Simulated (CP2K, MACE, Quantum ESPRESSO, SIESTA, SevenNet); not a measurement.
**Binding in MoTe2 on W(110) (47 atoms), from plane waves to learned potentials**

How much energy holds the two parts of MoTe2 on W(110) (47 atoms) together at one geometry, and how far do cheaper bases, tight binding and learned potentials lie from plane waves?

The results are calculated values.

## (1) Set-up

The cell holds 47 atoms (32 W, 5 Mo and 10 Te), with edges of 6.15, 9.39 and 27.72 Å. Recipe: 1 layer(s) of MoTe2 at its own lattice constant on a slab of W(110) strained in the plane by up to 3.5 % to a common cell of 55 Å^2; gaps of 2.35 Å as starting values, 15 Å of vacuum, lowest layers held; not relaxed, displaced by a Gaussian of 0.01 Å. Lattice constants are starting values near those of PBE. Regions: W(110), 32 atoms; MoTe2, 15 atoms.

## (2) The reference input

Quantum ESPRESSO 7.5: Kohn-Sham DFT, PBE+D3(BJ), SSSP efficiency 1.3.0 pseudopotentials, plane waves. Its input, pw.in, for the unchanged cell:

```
&control
  calculation = 'scf'
  pseudo_dir = './pseudo'
  outdir = './tmp'
  disk_io = 'none'
  tprnfor = .true.
/
&system
  ibrav = 0
  nat = 47
  ntyp = 3
  ecutwfc = 45
  ecutrho = 360
  nosym = .true.
  occupations = 'smearing'
  smearing = 'fd'
  degauss = 0.003675
  vdw_corr = 'dft-d3'
  dftd3_version = 4
  dftd3_threebody = .false.
/
&electrons
  conv_thr = 2.3e-07
  electron_maxstep = 100
  mixing_beta = 0.2
  mixing_mode = 'local-TF'
  diagonalization = 'david'
/
ATOMIC_SPECIES
W 183.840 W.upf
Mo 95.950 Mo.upf
Te 127.600 Te.upf
CELL_PARAMETERS angstrom
6.14878 -0.00000 0.00000
-3.07439 8.87500 0.00000
0.00000 0.00000 27.71641
ATOMIC_POSITIONS crystal
W 0.87730 0.24931 0.27041
W 0.62374 0.25098 0.35102
W 0.87741 0.24914 0.43323
W 0.62542 0.25165 0.51362
[... 41 atom lines left out ...]
Te 0.66595 0.00059 0.72899
Te 0.66800 0.00005 0.59909
K_POINTS automatic
2 1 1 0 0 0
```

```console
$ OMP_NUM_THREADS=1 mpirun -np 4 pw.x -in pw.in > output.txt
```

Wall time 29 min (4 MPI ranks of Arm Neoverse V2, shared host); peak memory 11 GiB.

It converged with an r.m.s. force component of 0.81 eV/Å.

## (3) Programs and settings

Every level solves the same cells as single points, and levels with atom-centred bases add cells with ghost atoms. CPU time is summed over a level's finished runs, on a host shared with the other runs, so it is rough; the force column is the median over cells of the r.m.s. difference of force components from the reference.

| level | basis or training data | k-points | runs finished | CPU time | peak memory (GiB) | force difference (meV/Å) |
| --- | --- | --- | --- | --- | --- | --- |
| QE, PBE+D3(BJ) | plane waves, SSSP efficiency, 45/360 Ry | 2×1×1 | 3 of 3 | 3 h | 11 | reference |
| CP2K double zeta, PBE+D3(BJ) | DZVP-MOLOPT-SR, GTH-PBE potentials, 600 Ry | 2×1×1 | 5 of 5 | - | - | 56 |
| CP2K double zeta, BLYP+D3(BJ) | DZVP-MOLOPT-SR, GTH-BLYP potentials, 600 Ry | 2×1×1 | 5 of 5 | - | - | 95 |
| CP2K double zeta, PBE | DZVP-MOLOPT-SR, GTH-PBE potentials, 600 Ry | 2×1×1 | 5 of 5 | - | - | 77 |
| CP2K double zeta, revPBE+D3(BJ) | DZVP-MOLOPT-SR, GTH-PBE potentials, 600 Ry | 2×1×1 | 5 of 5 | - | - | 68 |
| MACE MPA-0 medium | trained on PBE(+U) plane-wave data | - | 3 of 3 | - | - | 321 |
| SevenNet 0 | trained on PBE(+U) plane-wave data | - | 3 of 3 | - | - | 420 |

The reference's own r.m.s. force component runs from 146 to 811 meV/Å over these cells.

## (4) Interaction energy

Whole cell less its two parts, each frozen at its place in the whole and solved in the same cell at the same level, so that each level's energy zero cancels. The face is 54.57 Å²; the nearest atoms of the two parts stand 2.40 Å apart. Counterpoise: each part solved again with the other's basis functions left in place, without its atoms.

```tsv
level	interaction (eV)	per area (meV/Å²)	with counterpoise (meV/Å²)	pairwise dispersion term (meV/Å²)	the rest (meV/Å²)	net force on the upper part, outwards (eV/Å)
QE, PBE+D3(BJ)	-5.155	-94.5	-	-83.6	-10.9	13.86
CP2K double zeta, PBE+D3(BJ)	-4.855	-89.0	-83.4	-83.0	-6.0	14.23
CP2K double zeta, BLYP+D3(BJ)	-7.069	-129.5	-112.1	-187.2	57.7	14.58
CP2K double zeta, PBE	-0.328	-6.0	-0.5	-	-	16.15
CP2K double zeta, revPBE+D3(BJ)	-7.684	-140.8	-135.0	-150.0	9.2	12.87
MACE MPA-0 medium	-1.646	-30.2	-	-	-	12.05
SevenNet 0	-4.446	-81.5	-	-	-	10.38
```

The rest is the uncorrected interaction less the dispersion term. Worked for the reference: -82229.4912 eV for the whole, less -69279.8299 and -12944.5061 eV for the parts, leaves -5.1552 eV; over 54.57 Å² that is -94.5 meV/Å², or -1.51 J/m².

## (5) Findings

With plane waves (PBE+D3(BJ)) the parts bind by 94.5 meV/Å² at this geometry: the dispersion term gives -83.6 and the rest -10.9 meV/Å². The reference's net force on the upper part is 14 eV/Å away from the lower one, so its minimum lies at another spacing. CP2K double zeta, PBE+D3(BJ) gives -89.0 meV/Å²; counterpoise takes 5.5 off the binding and leaves -83.4, farther from the reference.

CP2K double zeta, PBE+D3(BJ) shares the reference's dispersion term within 1 meV/Å², so agreement with it tests only the rest. Other functionals: CP2K double zeta, BLYP+D3(BJ) -129.5 (-112.1 with counterpoise), CP2K double zeta, PBE -6.0 (-0.5 with counterpoise) and CP2K double zeta, revPBE+D3(BJ) -140.8 (-135.0 with counterpoise) meV/Å², to be set against -89.0 (-83.4 with counterpoise) for PBE+D3(BJ) in the same program and basis. The counterpoise correction of CP2K double zeta, BLYP+D3(BJ) is several times that at PBE+D3(BJ); the basis was made for PBE potentials, and so wide a pair of values leaves this functional's binding open. The learned potentials give -30.2 (MACE MPA-0 medium) and -81.5 (SevenNet 0) meV/Å². They carry no dispersion term, so the fair yardstick is the reference without it, -10.9 meV/Å². MACE MPA-0 medium and SevenNet 0 lie over 10 meV/Å² from it.

**Limits.** The parts are frozen, so their deformation isn't counted. Without counterpoise, atom-centred bases tend to overbind, since each part borrows the other's functions; counterpoise can overcorrect a small basis. The parts also feel their periodic images across the vacuum, and no dipole correction is made. No level relaxed the geometry, so these aren't equilibrium binding energies. The cell is under 6 Å thick along one periodic direction, so every atom has periodic images of itself close by, which move with it. Spin–orbit coupling is left out, which matters for the levels of the heavy elements. The reference isn't exact: its cutoffs and mesh weren't converged further here. The learned potentials mimic data converged in k, so the sampling error of the reference's coarse mesh counts against them here, while programs on the same mesh share it. The reference has no spin polarisation, so local moments can't form. Where levels are smeared, the DFT runs use Fermi–Dirac occupations at 580 K (0.05 eV), and energies are free energies.

[Logs are printed without paths, hosts, clocks, repeated set-up lines and the standing remarks that a program may print on its own settings, such as how far it seeks lower states.]

[Hosts, paths, dates, database ids (printed as entryN), source tags and the programs' standing remarks are cut or masked in the printed files.]
